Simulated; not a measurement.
# In2S2 3 layers, AB: dipole of the cell against applied field, fitted and tested on a withheld row

System: In2S2 3 layers, AB, 6 S and 6 In in the cell. Cell as run: a = 3.879, b = 3.879, c = 39.271 Å, angles 90.0, 90.0, 120.0°, 12 atoms. From the study “3-layer In2S2 (AB) in a perpendicular field”.

Method: plane-wave DFT, PBE-D3(BJ), built-in PAW; response to a field along the normal, atoms held. The program's warnings: xc potential rough in thin density. Semilocal functionals give gaps that are too small, and excitons are not included. Spin-orbit coupling is left out, which matters for the bands of elements this heavy.

The table, with one value held back:

```
applied field (V/Å)  dipole of the cell (e·Å)
               -0.1                   -0.1482
                  0                    0.0000
                0.1                    0.1482
                0.2                         ?
                0.3                    0.4452
```

Q: What dipole of the cell should the row at applied field = 0.2 V/Å hold? Fit a suitable law to the other rows.

**Law.** In a weak field the induced dipole is proportional to the field, so the points should lie on a straight line whose intercept is the permanent dipole. In symbols, p = c0 + c1 F, with dipole of the cell in e·Å.

**Fit.** Least squares on 4 rows: the means are 0.075 for F and 0.1113 for the value; the sums about the means are Sxx = 0.0875 and Sxy = 0.12981. So c1 = Sxy/Sxx = 1.48354 and c0 = 0.1113 − c1 × 0.075 = 3.4286e-5.

```csv
applied field (V/Å),computed,fit,computed − fit
-0.1,-0.1482,-0.14832,0.00012
0,0.0000,0.00003,-0.00003
0.1,0.1482,0.14839,-0.00019
0.3,0.4452,0.44510,0.00010
```

The slope, 1.48 e Å²/V, is the response of the cell; times 14.40 eV Å it is a polarisability volume α of 21.4 Å³. Over the cell's area of 13.03 Å², 4πα/A = 20.6 Å, which in a slab model is d (1 − 1/ε).

**Prediction.** At applied field = 0.2 V/Å the law predicts 0.29674 e·Å. The computed value is 0.2966 e·Å, 0.00014 below the prediction (under 0.1 % of it). The row lies between fitted rows, so this is an interpolation. The miss is about equal to the rms residual of the fit, 0.00012.

Wall times in the study that this comes from, which may hold more runs than are used here (PBE-D3(BJ), InS, 12 atoms, k-mesh 12×12×1, cutoff 420 eV), all on 4 threads of Intel Xeon at 2.50GHz (Skylake/Cascade Lake), shared host:

| run | runs | wall time |
| --- | --- | --- |
| SCF, bands and DOS | 1 | 85 s |
| SCF and bands | 4 | 84 to 92 s each |

[Logs are printed without paths, hosts, clocks, repeated set-up lines and the standing remarks that a program may print on its own settings, such as how far it seeks lower states.]

[Hosts, paths, dates, database ids (printed as entryN), source tags and the programs' standing remarks are cut or masked in the printed files.]

[Maps of the electrostatic potential energy from the program leave out the sawtooth potential of an applied field or a dipole correction, so their vacuum need not be flat; planar profiles and work functions include it.]
